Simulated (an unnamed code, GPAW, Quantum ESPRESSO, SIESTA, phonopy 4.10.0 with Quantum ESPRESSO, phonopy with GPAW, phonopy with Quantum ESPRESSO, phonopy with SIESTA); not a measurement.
## SbW (Pm-3m): frozen phonons in the unit cell

Aim: the zone-centre modes of SbW (Pm-3m) from the forces on displaced atoms, in more than one program.

Main program and level: Quantum ESPRESSO 7.5; DFT PBEsol, scalar-relativistic, plane waves, PseudoDojo norm-conserving pseudopotentials (first level).

The structure was built from a prototype and need not be the compound's stable phase.

## Step 1: The starting structure

The structure is cubic, space group Pm-3m (No. 221). The conventional cell has a = 3.465 Å, b = 3.465 Å, c = 3.465 Å, α = 90.00°, β = 90.00°, γ = 90.00°. Nearest to Sb lie 8 W at 3.00 Å. Nearest to W lie 8 Sb at 3.00 Å. Farther neighbours are not listed.

Coordinates:

```cif
data_structure
_symmetry_space_group_name_H-M 'P 1'
_symmetry_Int_Tables_number 1
_cell_length_a 3.4652
_cell_length_b 3.4652
_cell_length_c 3.4652
_cell_angle_alpha 90.000
_cell_angle_beta 90.000
_cell_angle_gamma 90.000
_cell_volume 41.61
loop_
_atom_site_label
_atom_site_type_symbol
_atom_site_fract_x
_atom_site_fract_y
_atom_site_fract_z
_atom_site_occupancy
Sb1 Sb 0.00000 0.00000 0.00000 1
W2 W 0.50000 0.50000 0.50000 1
```

## Step 2: A first look

A cheap run with smearing and empty bands tells whether the crystal has a gap, which sets the smearing width and the k meshes later on.

This step: DFT PBEsol, scalar-relativistic, plane waves, PAW; PAW set soft_1 (unnamed code).

input.yaml

```yaml
crystal:
  lattice:
    - [3.46523404, 0.0, 0.0]
    - [0.0, 3.46523404, 0.0]
    - [0.0, 0.0, 3.46523404]
  atoms:
    - { symbol: Sb, position: [0.0, 0.0, 0.0] }
    - { symbol: W, position: [0.5, 0.5, 0.5] }
kpoints:
  mp_grid: { grid: [6, 6, 6] }
hamiltonian:
  xc: pbesol
  pseudopotentials: { kind: paw, paw: { folder: soft_1 }, xc_functional: pbe }
scf:
  occupations: { method: gaussian, width: 0.1 }
output:
  forces: true
  stress: true
  eigenvalues: true
```

Launch:

```sh
$ dft run input.yaml --threads 4 --pin off --max-ram 9216MiB --backend cpu --events-out ev --progress --plain --runs-dir out
```

Numbers of over 12 decimals in the logs are rounded to 6 here.

The log of the run:

```text
Engine: dft, aarch64-unknown-linux-gnu
Pseudopotentials: kind: paw
Pseudopotential: Sb, paw, valence charge 15, recommended cutoff 420 eV (normal), soft_1/Sb.paw
Pseudopotential: W, paw, valence charge 14, recommended cutoff 420 eV (normal), soft_1/W.paw
Functional definition: PBEsol
  exchange = pbesol_x
  correlation = pbesol_c
Crystal: 2 atoms, lattice volume = 41.610 Å³
Basis set: ecut = 420 eV, 799 PW (Γ), exchange–correlation on 48×48×48 points (8 copies of the dense FFT grid, shifted against one another)
Bands: 19, of which v1, the nominal top of the filled ones, is band 15 counted from 1 (14 counted from 0)
Symmetry: 48 space group operations
Space group: Pm-3m (ITA 221), of the structure as read, at distance tolerance 3.5e-5 Å
k-points: 20 of 216
Non-local potential: Sb, projectors of the file, l = 0: 2, l = 1: 2, l = 2: 2, l = 3: 1
Non-local potential: W, projectors of the file, l = 0: 3, l = 1: 2, l = 2: 2, l = 3: 1
[...]
E_ewald      = -3181.660726
  E_core_change = 0.553713  (= ΣΔE_core)
  E_smearing   = -0.027064  (= −TS)
  E_closure    = -0.000000  (closes the sum)
  Σ components = -16664.080200   (vs F -16664.080200, Δ=0.00e0)
--- Forces (eV/Å), atoms counted from 1 ---
  atom   1  Sb    -0.00000000    -0.00000000     0.00000000
  atom   2  W      0.00000000    -0.00000000     0.00000000
  max |Σ_I F_I| component: 8.61e-30 eV/Å
--- Stress (GPa, compression-positive) ---
      -20.430504      -0.000000       0.000000
        0.000000     -20.430504       0.000000
        0.000000       0.000000     -20.430504
  P = ⅓ Tr σ = -20.4305 GPa (-204.305 kbar)
--- Band table (eV; the first three rows and the last of 20) ---
  k-point 0: bands = [... 11 lower, 13.5984, 16.6460, 16.6460, 16.6460, 16.8693, 16.8693, 16.8693, 19.3959]
  k-point 1: bands = [... 11 lower, 13.7186, 15.3541, 15.3541, 15.9037, 16.8908, 18.5072, 18.5072, 21.0599]
  k-point 2: bands = [... 11 lower, 13.9847, 14.4338, 14.4338, 16.9295, 16.9346, 20.5284, 20.5284, 22.1698]
  k-point 19: bands = [... 11 lower, 10.8836, 10.8836, 18.1869, 18.1869, 18.1869, 18.2613, 18.2613, 19.9852]
[key lines of the parts left out:]
SCF converged after 7 iterations
Free energy (F): -16664.080200 eV
Fermi energy:    15.955580 eV
```

Elapsed: 0.52 s, on 4 threads of Arm Neoverse V1, shared host; peak memory 0.31 GiB; 1.4 s of CPU time.

Worked out from the results:

```
pressure          : -20.43 GPa
volume per atom   : 20.81 Å³
gap on the k-mesh : 0 eV
```

No gap opens on this mesh, so smearing is kept; the start stands at -20 GPa.

## Step 3: The level's own cell, Quantum ESPRESSO PBEsol

A level has its own equilibrium cell, which is sought here; levels that aren't relaxed below take the first one's cell. Plane waves with PseudoDojo NC potentials: the basis doesn't move with the atoms and converges with the cutoff.

This step: DFT PBEsol, scalar-relativistic, plane waves, PseudoDojo norm-conserving pseudopotentials (Quantum ESPRESSO 7.5).

relax.py

```python
import os
import numpy as np
from ase.io import read, write
from ase.calculators.espresso import Espresso, EspressoProfile
from ase.constraints import FixSymmetry
from ase.optimize import BFGS
from ase.filters import FrechetCellFilter

def calculator(label):
    return Espresso(profile=EspressoProfile(command='mpirun -n 4 pw.x -nk 4', pseudo_dir=os.path.abspath('pseudo')), directory=label,
                    pseudopotentials={'Sb': 'Sb.upf', 'W': 'W.upf'}, kpts=(12, 12, 12),
                    input_data=dict(ecutwfc=84.0, ecutrho=336.0, occupations='smearing', smearing='fd', degauss=0.00735, conv_thr=1e-10,
                                    mixing_beta=0.7, electron_maxstep=200, tprnfor=True, tstress=True, disk_io='none'))

atoms = read('POSCAR')
atoms.set_constraint(FixSymmetry(atoms, symprec=1e-3))
atoms.calc = calculator('relax')
opt = BFGS(FrechetCellFilter(atoms), trajectory='relax.traj')
if not opt.run(fmax=0.002, steps=80):
    raise RuntimeError('relaxation not converged')
print('cell', atoms.cell.cellpar().round(4), 'volume per atom', round(atoms.get_volume() / len(atoms), 4))
```

POSCAR

```
Sb W 
 1.0000000000000000
     3.4652340399999999    0.0000000000000000    0.0000000000000000
     0.0000000000000000    3.4652340399999999    0.0000000000000000
     0.0000000000000000    0.0000000000000000    3.4652340399999999
 Sb  W  
   1   1
Direct
  0.0000000000000000  0.0000000000000000  0.0000000000000000
  0.4999999999999999  0.4999999999999999  0.4999999999999999
```

Launch:

```sh
$ python relax.py
```

The log of the run:

```text
[clock times left out]
Step          Energy          fmax
BFGS:    0    -4532.196331        2.656400
BFGS:    1    -4532.450590        1.788630
BFGS:    2    -4532.612405        0.531527
BFGS:    3    -4532.624803        0.068329
BFGS:    4    -4532.625002        0.002169
BFGS:    5    -4532.625002        0.000016
cell [ 3.2956  3.2956  3.2956 90.     90.     90.    ] volume per atom 17.8975
```

The steps of the relaxation:

```
step  energy less that of the first step (eV)  volume (Å³)
   1                                   0.0000        41.61
   2                                  -0.2543        39.31
   3                                  -0.4161        34.96
   4                                  -0.4285        35.91
   5                                  -0.4287        35.80
   6                                  -0.4287        35.79
```

```
conventional cell, symmetrised  before  after   change
                         a (Å)   3.465  3.296   -4.9 %
                         b (Å)   3.465  3.296   -4.9 %
                         c (Å)   3.465  3.296   -4.9 %
              volume (Å³/atom)   20.81  17.90  -14.0 %
```

The relaxed structure:

```
Sb W
1.0
     3.29565    0.00000    0.00000
     0.00000    3.29565    0.00000
     0.00000    0.00000    3.29565
Sb W
1 1
Cartesian
  0.0000 0.0000 0.0000
  1.6478 1.6478 1.6478
```

Numbers from this step:

```yaml
volume_per_atom: 17.90 Å³
```

The cutoff is raised for this step, since the stress converges more slowly than the forces and a low one would shrink the cell.

## Step 4: Forces on displaced atoms, Quantum ESPRESSO PBEsol (own cell)

At the zone centre all cells move alike, so single atoms of the unit cell are moved, by 0.02 Å along the few directions that symmetry leaves unlike.

forces.py

```python
import os
import numpy as np
from ase.io import read, write
from ase.calculators.espresso import Espresso, EspressoProfile
from glob import glob

def calculator(label):
    return Espresso(profile=EspressoProfile(command='mpirun -n 4 pw.x -nk 4', pseudo_dir=os.path.abspath('pseudo')), directory=label,
                    pseudopotentials={'Sb': 'Sb.upf', 'W': 'W.upf'}, kpts=(12, 12, 12),
                    input_data=dict(ecutwfc=72.0, ecutrho=288.0, occupations='smearing', smearing='fd', degauss=0.00735, conv_thr=1e-10,
                                    mixing_beta=0.7, electron_maxstep=200, tprnfor=True, tstress=False, disk_io='none'))

forces = []
for name in sorted(glob('POSCAR-*')):
    atoms = read(name, format='vasp')
    atoms.calc = calculator(name.replace('POSCAR', 'disp'))
    forces.append(atoms.get_forces())
    print(name, 'energy', round(atoms.get_potential_energy(), 6), 'eV  largest force', round(float(abs(forces[-1]).max()), 5), 'eV/A', flush=True)
np.save('forces.npy', np.array(forces))
```

POSCAR

```
Sb W 
 1.0000000000000000
     3.2956454000000002    0.0000000000000000    0.0000000000000000
     0.0000000000000000    3.2956454000000002    0.0000000000000000
     0.0000000000000000    0.0000000000000000    3.2956454000000002
 Sb  W  
   1   1
Direct
  0.0000000000000000  0.0000000000000000  0.0000000000000000
  0.4999999999999999  0.4999999999999999  0.4999999999999999
```

displace.py

```python
import phonopy
from phonopy.interface.calculator import read_crystal_structure, write_supercells_with_displacements

cell, info = read_crystal_structure('POSCAR', interface_mode='vasp')
ph = phonopy.Phonopy(cell, supercell_matrix=[1, 1, 1], primitive_matrix='P')
ph.generate_displacements(distance=0.02)
write_supercells_with_displacements('vasp', ph.supercell, ph.supercells_with_displacements)
ph.save('phonopy_disp.yaml')
print(len(ph.supercells_with_displacements), 'displaced supercells of', len(ph.supercell), 'atoms')
```

Launch:

```sh
$ python displace.py
$ python forces.py
```

The log of the run:

```text
POSCAR-001 energy -4532.605166 eV  largest force 0.12556 eV/A
POSCAR-002 energy -4532.605167 eV  largest force 0.12556 eV/A
```

The largest force component is 0.13 eV/Å.

## Step 5: Force constants by phonopy, Quantum ESPRESSO PBEsol (own cell)

Forces over shifts give the constants, symmetry fills in the rest, and the drift of the forces is removed so that the acoustic modes vanish at Γ.

phonons.py

```python
import numpy as np
import phonopy

ph = phonopy.load('phonopy_disp.yaml', produce_fc=False, is_nac=False)
f = np.load('forces.npy')
ph.forces = f - f.mean(axis=1, keepdims=True)
ph.produce_force_constants()
ph.symmetrize_force_constants()
ph.run_qpoints([[0, 0, 0]])
print('THz', np.round(ph.qpoints.frequencies[0], 3))
ph.set_irreps([0, 0, 0], degeneracy_tolerance=0.05)
ph.show_irreps()
```

Launch:

```sh
$ python phonons.py
```

The log of the run:

```text
THz [-0.     0.     0.     4.577  4.577  4.577]

-------------------------------
  Irreducible representations
-------------------------------
q-point: [0. 0. 0.]
Point group: m-3m
Point group at q-point: m-3m

Original rotation matrices:

     1         2         3         4         5         6
 --------  --------  --------  --------  --------  --------
  1  0  0  -1  0  0   0 -1  0   0  1  0  -1  0  0   1  0  0
  0  1  0   0 -1  0   1  0  0  -1  0  0   0 -1  0   0  1  0
  0  0  1   0  0 -1   0  0  1   0  0 -1   0  0  1   0  0 -1

     7         8         9        10        11        12
 --------  --------  --------  --------  --------  --------
  0  1  0   0 -1  0   1  0  0  -1  0  0   0 -1  0   0  1  0
 -1  0  0   1  0  0   0 -1  0   0  1  0  -1  0  0   1  0  0
  0  0  1   0  0 -1   0  0 -1   0  0  1   0  0 -1   0  0  1

    13        14        15        16        17        18
 --------  --------  --------  --------  --------  --------
 -1  0  0   1  0  0   0  1  0   0 -1  0   0  0  1   0  0 -1
  0  1  0   0 -1  0   1  0  0  -1  0  0   1  0  0  -1  0  0
  0  0 -1   0  0  1   0  0 -1   0  0  1   0  1  0   0 -1  0

    19        20        21        22        23        24
 --------  --------  --------  --------  --------  --------
  0  0  1   0  0 -1   0  0  1   0  0 -1   0  0  1   0  0 -1
  0 -1  0   0  1  0  -1  0  0   1  0  0   0  1  0   0 -1  0
  1  0  0  -1  0  0   0 -1  0   0  1  0  -1  0  0   1  0  0

    25        26        27        28        29        30
 --------  --------  --------  --------  --------  --------
  0  0 -1   0  0  1   0  0 -1   0  0  1   0  0 -1   0  0  1
  1  0  0  -1  0  0   0 -1  0   0  1  0  -1  0  0   1  0  0
  0 -1  0   0  1  0  -1  0  0   1  0  0   0  1  0   0 -1  0

    31        32        33        34        35        36
 --------  --------  --------  --------  --------  --------
  0  0 -1   0  0  1   0  1  0   0 -1  0   1  0  0  -1  0  0
[...]
37        38        39        40        41        42
 --------  --------  --------  --------  --------  --------
[...]
43        44        45        46        47        48
 --------  --------  --------  --------  --------  --------
[...]
Transformation matrix:

 1.000  0.000  0.000
 0.000  1.000  0.000
 0.000  0.000  1.000

Rotation matrices after transformation matrix:

     E         i        C4        S4       C4^2       sgh
 --------  --------  --------  --------  --------  --------
[...]
C4        S4       C4^2       sgh       C2        sgd
 --------  --------  --------  --------  --------  --------
[...]
C4^2       sgh       C2        sgd       C3        S6
 --------  --------  --------  --------  --------  --------
[...]
C2        sgd       C3        S6        C4        S4
 --------  --------  --------  --------  --------  --------
[...]
C3        S6        C2        sgd       C3        S6
 --------  --------  --------  --------  --------  --------
[...]
C4        S4        C3        S6        C4        S4
 --------  --------  --------  --------  --------  --------
[...]
0  1  0   0 -1  0   0  0  1   0  0 -1   0  0  1   0  0 -1
  1  0  0  -1  0  0   1  0  0  -1  0  0   0 -1  0   0  1  0

    C3        S6        C2        sgd       C3        S6
 --------  --------  --------  --------  --------  --------
  0 -1  0   0  1  0  -1  0  0   1  0  0   0 -1  0   0  1  0
  0  0  1   0  0 -1   0  0  1   0  0 -1   0  0 -1   0  0  1
 -1  0  0   1  0  0   0  1  0   0 -1  0   1  0  0  -1  0  0

    C2        sgd       C3        S6        C4        S4
 --------  --------  --------  --------  --------  --------
 -1  0  0   1  0  0   0  1  0   0 -1  0   1  0  0  -1  0  0
  0  0 -1   0  0  1   0  0 -1   0  0  1   0  0 -1   0  0  1
  0 -1  0   0  1  0  -1  0  0   1  0  0   0  1  0   0 -1  0

Character table:

  1 (  -0.000): T1u
    ( 3,   0.0) ( 3, 180.0) ( 1,   0.0) ( 1, 180.0) ( 1, 180.0) ( 1,   0.0)
    ( 1,   0.0) ( 1, 180.0) ( 1, 180.0) ( 1,   0.0) ( 1, 180.0) ( 1,   0.0)
    ( 1, 180.0) ( 1,   0.0) ( 1, 180.0) ( 1,   0.0) ( 0,   0.0) ( 0,   0.0)
    ( 1, 180.0) ( 1,   0.0) ( 0,   0.0) ( 0,   0.0) ( 1,   0.0) ( 1, 180.0)
    ( 0,   0.0) ( 0,   0.0) ( 1, 180.0) ( 1,   0.0) ( 0,   0.0) ( 0,   0.0)
    ( 1,   0.0) ( 1, 180.0) ( 0,   0.0) ( 0,   0.0) ( 1,   0.0) ( 1, 180.0)
    ( 0,   0.0) ( 0,   0.0) ( 1, 180.0) ( 1,   0.0) ( 0,   0.0) ( 0,   0.0)
    ( 1, 180.0) ( 1,   0.0) ( 0,   0.0) ( 0,   0.0) ( 1,   0.0) ( 1, 180.0)

  4 (   4.577): T1u
    ( 3,   0.0) ( 3, 180.0) ( 1,   0.0) ( 1, 180.0) ( 1, 180.0) ( 1,   0.0)
    ( 1,   0.0) ( 1, 180.0) ( 1, 180.0) ( 1,   0.0) ( 1, 180.0) ( 1,   0.0)
    ( 1, 180.0) ( 1,   0.0) ( 1, 180.0) ( 1,   0.0) ( 0,   0.0) ( 0,   0.0)
    ( 1, 180.0) ( 1,   0.0) ( 0,   0.0) ( 0,   0.0) ( 1,   0.0) ( 1, 180.0)
    ( 0,   0.0) ( 0,   0.0) ( 1, 180.0) ( 1,   0.0) ( 0,   0.0) ( 0,   0.0)
    ( 1,   0.0) ( 1, 180.0) ( 0,   0.0) ( 0,   0.0) ( 1,   0.0) ( 1, 180.0)
    ( 0,   0.0) ( 0,   0.0) ( 1, 180.0) ( 1,   0.0) ( 0,   0.0) ( 0,   0.0)
    ( 1, 180.0) ( 1,   0.0) ( 0,   0.0) ( 0,   0.0) ( 1,   0.0) ( 1, 180.0)
```

Numbers from this step:

| Item | Value |
| --- | --- |
| highest optical zone-centre mode (no LO-TO term) | 152.7 cm⁻¹ |
| lowest optical zone-centre mode | 152.7 cm⁻¹ |

No LO-TO term; unit eigenvectors of the mass-weighted matrix. The modes at Γ (shares of kinetic energy by element, %):

```
mode  frequency (cm⁻¹)  symmetry  Sb %  W %
   1               0.0       T1u    40   60
   2               0.0       T1u    40   60
   3               0.0       T1u    40   60
   4             152.7       T1u    60   40
   5             152.7       T1u    60   40
   6             152.7       T1u    60   40
```

Displacements in mode 6 (152.7 cm⁻¹), the largest set to 1:
```
Sb1  1.00  0.00  0.00
W2  -0.66  0.00  0.00
```

The lowest optical mode at Γ lies at 153 cm⁻¹.

## Step 6: The level's own cell, GPAW LDA

A level has its own equilibrium cell, which is sought here; levels that aren't relaxed below take the first one's cell. Plane waves don't move with the atoms and converge with the cutoff; the PAW setups add fixed atomic parts.

This step: DFT LDA, scalar-relativistic, plane waves, GPAW PAW setups (GPAW 26.7.0).

relax.py

```python
import os
import numpy as np
from ase.io import read, write
from gpaw import GPAW, PW, FermiDirac
from ase.constraints import FixSymmetry
from ase.optimize import BFGS
from ase.filters import FrechetCellFilter

def calculator(label):
    return GPAW(mode=PW(650), xc='LDA', kpts={'size': (12, 12, 12), 'gamma': True}, occupations=FermiDirac(0.1),
                convergence={'forces': 1e-4, 'density': 1e-7}, maxiter=200, txt=label + '.txt')

atoms = read('POSCAR')
atoms.set_constraint(FixSymmetry(atoms, symprec=1e-3))
atoms.calc = calculator('relax')
opt = BFGS(FrechetCellFilter(atoms), trajectory='relax.traj')
if not opt.run(fmax=0.002, steps=80):
    raise RuntimeError('relaxation not converged')
print('cell', atoms.cell.cellpar().round(4), 'volume per atom', round(atoms.get_volume() / len(atoms), 4))
```

POSCAR is that of step 4.

Launch:

```sh
$ mpirun -n 4 gpaw python relax.py
```

The log of the run:

```text
[clock times left out]
Step          Energy          fmax
BFGS:    0      -16.792434        0.577095
BFGS:    1      -16.803476        0.317974
BFGS:    2      -16.808099        0.012115
BFGS:    3      -16.808107        0.000236
cell [ 3.2661  3.2661  3.2661 90.     90.     90.    ] volume per atom 17.421
cell [ 3.2661  3.2661  3.2661 90.     90.     90.    ] volume per atom 17.421
cell [ 3.2661  3.2661  3.2661 90.     90.     90.    ] volume per atom 17.421
cell [ 3.2661  3.2661  3.2661 90.     90.     90.    ] volume per atom 17.421
```

The steps of the relaxation:

```
step  energy less that of the first step (eV)  volume (Å³)
   1                                   0.0000        35.79
   2                                  -0.0110        35.35
   3                                  -0.0157        34.82
   4                                  -0.0157        34.84
```

```
conventional cell, symmetrised  before  after  change
                         a (Å)   3.296  3.266  -0.9 %
                         b (Å)   3.296  3.266  -0.9 %
                         c (Å)   3.296  3.266  -0.9 %
              volume (Å³/atom)   17.90  17.42  -2.7 %
```

Final coordinates:

```xyz
2
Lattice="3.2661 0.0000 0.0000 0.0000 3.2661 0.0000 0.0000 0.0000 3.2661" Properties=species:S:1:pos:R:3 pbc="T T T"
Sb    0.0000    0.0000    0.0000
W     1.6331    1.6331    1.6331
```

Worked out from the results:

```yaml
volume_per_atom: 17.42 Å³
```

Its volume is 2.7 % below that of the first level. The cutoff is raised for this step, since the stress converges more slowly than the forces and a low one would shrink the cell.

## Step 7: Forces on displaced atoms, GPAW LDA (own cell)

forces.py

```python
import os
import numpy as np
from ase.io import read, write
from gpaw import GPAW, PW, FermiDirac
from glob import glob
from ase.parallel import parprint, world

def calculator(label):
    return GPAW(mode=PW(500), xc='LDA', kpts={'size': (12, 12, 12), 'gamma': True}, occupations=FermiDirac(0.1),
                convergence={'forces': 1e-4, 'density': 1e-7}, maxiter=200, txt=label + '.txt')

forces = []
for name in sorted(glob('POSCAR-*')):
    atoms = read(name, format='vasp')
    atoms.calc = calculator(name.replace('POSCAR', 'disp'))
    forces.append(atoms.get_forces())
    parprint(name, 'energy', round(atoms.get_potential_energy(), 6), 'eV  largest force', round(float(abs(forces[-1]).max()), 5), 'eV/A', flush=True)
if world.rank == 0:
    np.save('forces.npy', np.array(forces))
```

POSCAR

```
Sb W 
 1.0000000000000000
     3.2661345999999996    0.0000000000000000    0.0000000000000000
     0.0000000000000000    3.2661345999999996    0.0000000000000000
     0.0000000000000000    0.0000000000000000    3.2661345999999996
 Sb  W  
   1   1
Direct
  0.0000000000000000  0.0000000000000000  0.0000000000000000
  0.4999999999999999  0.4999999999999999  0.4999999999999999
```

displace.py is that of step 4.

Launch:

```sh
$ python displace.py
$ mpirun -n 4 gpaw python forces.py
```

The log of the run:

```text
POSCAR-001 energy -16.765418 eV  largest force 0.1279 eV/A
POSCAR-002 energy -16.765418 eV  largest force 0.1279 eV/A
```

Numbers from this step:

| Property | Result |
| --- | --- |
| net force left over, by displaced cell | 0, 0 eV/Å |

The largest force component is 0.13 eV/Å.

(Continued in part 2 of 2.)

[Host names and launcher messages were left out of these logs when they were recorded.]

[Logs are printed without paths, hosts, clocks, repeated set-up lines and the standing remarks that a program may print on its own settings, such as how far it seeks lower states.]

[Hosts, paths, dates, database ids (printed as entryN), source tags and the programs' standing remarks are cut or masked in the printed files.]
